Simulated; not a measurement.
# Magnetic state of 1 ML Ni on Ru(0001), hcp site, 3 substrate layers from several starts, part 2 of 2

Does 1 ML Ni on Ru(0001), hcp site, 3 substrate layers prefer parallel or opposed moments?

Plane-wave spin-polarised DFT; first run at PBE; each input names its own settings.

So far: The structure; Coarse relaxation; Relaxation.

**4. Run 1 (ferro +)**

Level of this step: PBE; plane-wave spin-polarised DFT, collinear, PAW, self-consistent single point; PAW set soft_1.

The first start has every moment pointing the same way.

The input, input.yaml:

```yaml
crystal:
  lattice:
    - [2.70580027, 0.0, 0.0]
    - [-1.35290013, 2.34329177, 0.0]
    - [0.0, 0.0, 20.351364]
  atoms:
    - { symbol: Ru, position: [0.0, 0.0, 0.34770609] }
    - { symbol: Ru, position: [0.66666667, 0.33333333, 0.44985127] }
    - { symbol: Ru, position: [0.0, 0.0, 0.55347035] }
    - { symbol: Ni, position: [0.66666667, 0.33333333, 0.65248529], spin: 1.0 }
magnetization:
  spin_polarized: true
kpoints:
  mp_grid: { grid: [16, 16, 1] }
hamiltonian:
  xc: pbe
  pseudopotentials: { kind: paw, paw: { folder: soft_1 } }
scf:
  occupations: { method: fermi_dirac, width: 0.1 }
  lower_state_search: "off"
checkpoint:
  write: ground.run
  compress: false
  write_wavefunctions: false
  write_every: 100000
```

Started as:

```sh
dft run input.yaml --threads 4 --pin off --max-ram 8192MiB --backend cpu --events-out ev --progress --plain --runs-dir out
```

Numbers of over 12 decimals in the logs are rounded to 6 here.

The program printed:

```text
[...]
Crystal: 4 atoms, lattice volume = 129.037 Å³
Basis set: ecut = 420 eV, 2559 PW (Γ)
Bands: 41, of which v1, the nominal top of the filled ones, is band 33 counted from 1 (32 counted from 0)
Symmetry: 6 space group operations
[...]
k-points: 30 of 256 (time reversal used)
[...]
Starting moments: Σ|m| = 1 μB on 1 of 4 sites
[...]
SCF iter   1: F=—  HF=-23478.665718 eV  |F-HF|=—  |Δ(HF+E_count)|=         —  Δρ=1.08e-1 (↑4.99e-2 ↓1.08e-1)  dr2=8.58e1  dr2_m=1.57e0  M=0.122 μB ∫|m|=0.140 μB  β_m=0.30  ethr=3.10e-3  ⟨swp⟩=8.7  Hψ=11374  notcnv=0
[...]
SCF iter  21: F=-23474.031893 eV  HF=-23474.031893 eV  |F-HF|=4.50e-9  |Δ(HF+E_count)|=   4.90e-8  Δρ=1.52e-6 (↑8.18e-7 ↓1.52e-6)  dr2=8.66e-9  dr2_m=4.04e-10  M=0.381 μB ∫|m|=0.504 μB  ethr=8.89e-11  ⟨swp⟩=1.0  Hψ=5564  notcnv=0
SCF 1 converged in 21 iterations: F = -23474.031893 eV  dr2 = 8.66e-9
[...]
SCF converged after 21 iterations
Magnetization: 0.3813 μB (33.1907 up, 32.8093 down)
Absolute magnetization: 0.5041 μB (∫|ρ↑−ρ↓|, with the PAW one-centre terms)
[...]
Per-site moments (μB) at R_I (Å): [(-0.014178, 1.072646), (-0.022807, 1.072646), (0.064567, 1.051757), (0.362669, 1.051757)]
Free energy (F): -23474.031893 eV
[...]
Internal energy: -23473.871239 eV  (E = F + TS)
E sigma→0 (E₀):  -23473.951566 eV
Entropy (-TS):   -0.160654 eV (-40.164 meV/atom)
Fermi energy:    6.008549 eV
[...]
```

It took 16 s on 4 threads of Arm Neoverse V1, shared host; peak memory 0.52 GiB.

Reading the cycles: dr2 is the Hartree energy of the density residual (eV), the measure of convergence; HF is the Harris–Foulkes estimate of the energy, which meets the free energy F at convergence.

Site moment by atom:

```
atom  site moment (μB)
 Ru1            -0.014
 Ru2            -0.023
 Ru3             0.065
 Ni4             0.363
```

The run ends ferromagnetic, with moments up to 0.363 μB.

**5. Run 2 (antiferro q=(0,1/2,0) +−)**

Wavevectors q are in fractions of the reciprocal vectors of the first cell as typed.

Opposed moments come next; the k mesh has the same density, so that energies compare.

This order needs a doubled cell of 8 atoms.

input.yaml, the sections that differ from step 4:

```yaml
crystal:
  lattice:
    - [2.70580027, 0.0, 0.0]
    - [-2.70580026, 4.68658354, 0.0]
    - [0.0, 0.0, 20.351364]
  atoms:
    - { symbol: Ru, position: [0.0, 0.0, 0.34770609] }
    - { symbol: Ru, position: [0.0, 0.5, 0.34770609] }
    - { symbol: Ru, position: [0.66666667, 0.166666665, 0.44985127] }
    - { symbol: Ru, position: [0.66666667, 0.666666665, 0.44985127] }
    - { symbol: Ru, position: [0.0, 0.0, 0.55347035] }
    - { symbol: Ru, position: [0.0, 0.5, 0.55347035] }
    - { symbol: Ni, position: [0.66666667, 0.166666665, 0.65248529], spin: 1.0 }
    - { symbol: Ni, position: [0.66666667, 0.666666665, 0.65248529], spin: -1.0 }
kpoints:
  mp_grid: { grid: [16, 8, 1] }
output:
  write_density: true
  write_potential: true
  elf: true
  volumetric_format: npy
# magnetization, hamiltonian, scf, checkpoint: as in step 4
```

The program printed:

```text
[...]
Crystal: 8 atoms, lattice volume = 258.075 Å³
Basis set: ecut = 420 eV, 5067 PW (Γ)
Bands: 81, of which v1, the nominal top of the filled ones, is band 66 counted from 1 (65 counted from 0)
Symmetry: 2 space group operations
[...]
k-points: 41 of 128 (time reversal used)
[...]
Starting moments: Σ|m| = 2 μB on 2 of 8 sites
Starting magnetic order: antiferromagnet; a translation exchanges its spin sublattices: spin-degenerate at every k-point
[...]
SCF iter   1: F=—  HF=-46957.335337 eV  |F-HF|=—  |Δ(HF+E_count)|=         —  Δρ=8.38e-2 (↑8.38e-2 ↓8.38e-2)  dr2=1.71e2  dr2_m=3.10e0  M=0.000 μB ∫|m|=0.254 μB  β_m=0.30  ethr=3.10e-3  ⟨swp⟩=8.0  Hψ=14734  notcnv=0  defer=13
[...]
SCF iter  25: F=-46948.059829 eV  HF=-46948.059829 eV  |F-HF|=2.91e-10  |Δ(HF+E_count)|=  9.31e-10  Δρ=2.25e-7 (↑2.25e-7 ↓2.25e-7)  dr2=3.10e-10  dr2_m=8.12e-11  M=0.000 μB ∫|m|=0.000 μB  ethr=1.01e-12  ⟨swp⟩=1.5  Hψ=10521  notcnv=0
WARN: the starting moments were not kept: the SCF closed with an absolute magnetisation of 5.3e-5 μB, where they sum to 2 μB in size (2 sites). That is at most 0.1 of that sum. Measured as dr2_m measures the in/out step, that magnetisation stands 3.1e-10 eV from none, at or under the dr2_threshold of 1.0e-7 eV: it is no larger than a step whose dr2_m would equal this threshold. The system may hold no moment; this SCF [...]
SCF 1 converged in 25 iterations: F = -46948.059829 eV  dr2 = 3.10e-10
[...]
WARN: The output density's exchange-correlation potential varies sharply where the density is thin. Do not read a vacuum level from v_tot or v_xc, or from such a field of the output density. On a cell that repeats whose density bears no net charge and no dipole along the vacuum's axis use v_es (v_loc + v_h of the components); under efield.dipole_correction with no amplitude use v_es + v_field, which holds any externa [...]
SCF converged after 25 iterations
Magnetization: 0.0000 μB (66.0000 up, 66.0000 down)
Absolute magnetization: 0.0001 μB (∫|ρ↑−ρ↓|, with the PAW one-centre terms)
[...]
Per-site moments (μB) at R_I (Å): [(1.2161267924704582e-5, 1.072646), (-1.2161267924704582e-5, 1.072646), (2.981325144163893e-6, 1.072646), (-2.9813251441638936e-6, 1.072646), (-3.21898756606917e-6, 1.051757), (3.218987566069171e-6, 1.051757), (4.330629182355847e-6, 1.051757), (-4.330629182355846e-6, 1.051757)]
Free energy (F): -46948.059829 eV
[...]
Internal energy: -46947.727923 eV  (E = F + TS)
E sigma→0 (E₀):  -46947.893876 eV
Entropy (-TS):   -0.331906 eV (-41.488 meV/atom)
Fermi energy:    5.995791 eV
[...]
--- Band table (eV; the first three rows and the last of 82) ---
  k-point 0 ↑: bands = [... 62 lower, 5.6596, 5.7287, 5.8394, 5.8461, 6.1287, 6.5545, 6.6567, 6.6567, ... 11 higher]
  k-point 1 ↑: bands = [... 62 lower, 5.6072, 5.6460, 5.6801, 5.8246, 5.8695, 6.4364, 6.4510, 6.6436, ... 11 higher]
  k-point 2 ↑: bands = [... 62 lower, 5.2233, 5.5374, 5.6294, 5.6638, 5.7315, 6.0157, 6.4469, 6.4590, ... 11 higher]
  k-point 40 ↓: bands = [... 62 lower, 5.6977, 5.6977, 6.1462, 6.1462, 6.4372, 6.4372, 7.0908, 7.0908, ... 11 higher]
```

Run time: 68 s. Hardware: 4 threads; peak memory 1.8 GiB.

The site moment vanishes on all atoms.

The run ends non-magnetic by the rule used here (no moment over 0.15 μB; the largest is 0.000), 0.495 meV an atom above the first run in free energy.

**6. Ranking**

Lowest of the starts tried; no proof of the ground state; «order kept» is no where a typed moment turned over or fell under 0.15 μB. Ranking, by row:

```csv
typed order,final state,order kept,energy over the lowest (meV an atom),energy (meV a magnetic atom),largest moment (μB),net moment (μB a cell),atoms
ferro +,ferromagnetic,yes,0,0,0.363,0.381,4
"antiferro q=(0,1/2,0) +-",non-magnetic,no,0.495,1.979,0,0,8
```

**7. Results**

```
lowest state found                : ferromagnetic (typed ferro +)
largest site moment in that state : 0.363 μB
net moment a cell in that state   : 0.38 μB
next state                        : non-magnetic, 1.98 meV a magnetic atom higher
```

**Reading.** Of the runs that finished, the ferromagnetic state from the start «ferro +» lies lowest, with moments up to 0.363 μB, 2.0 meV a magnetic atom below the next, a non-magnetic state. That difference is the free energy gained by forming the moments at this smearing; at zero width it is larger. 1 of 2 starts lost or turned typed moments, so their energies belong to the state reached, not the one typed. These are free energies at a smearing of 0.1 eV; extrapolated to zero width the step to the next state is 4.63 meV a magnetic atom.

**Limits.** Only free energies at a smearing of 0.1 eV are compared; with states at the Fermi level the differences shift at zero width. Only 2 distinct end states were reached, which is no proof of the ground state: further patterns and wavevectors are not in the ranking. The program's own search for lower states was off in the run that this rests on.

[Logs and program files are shortened in this print: banners, set-up blocks, solver, clock and traceback lines can be left out without a mark of their own.]

[Logs are printed without paths, hosts, clocks, repeated set-up lines and the standing remarks that a program may print on its own settings, such as how far it seeks lower states.]

[Hosts, paths, dates, database ids (printed as entryN), source tags and the programs' standing remarks are cut or masked in the printed files.]

[Where a cell is said to come from a database of computed structures, the database is the Materials Project.]
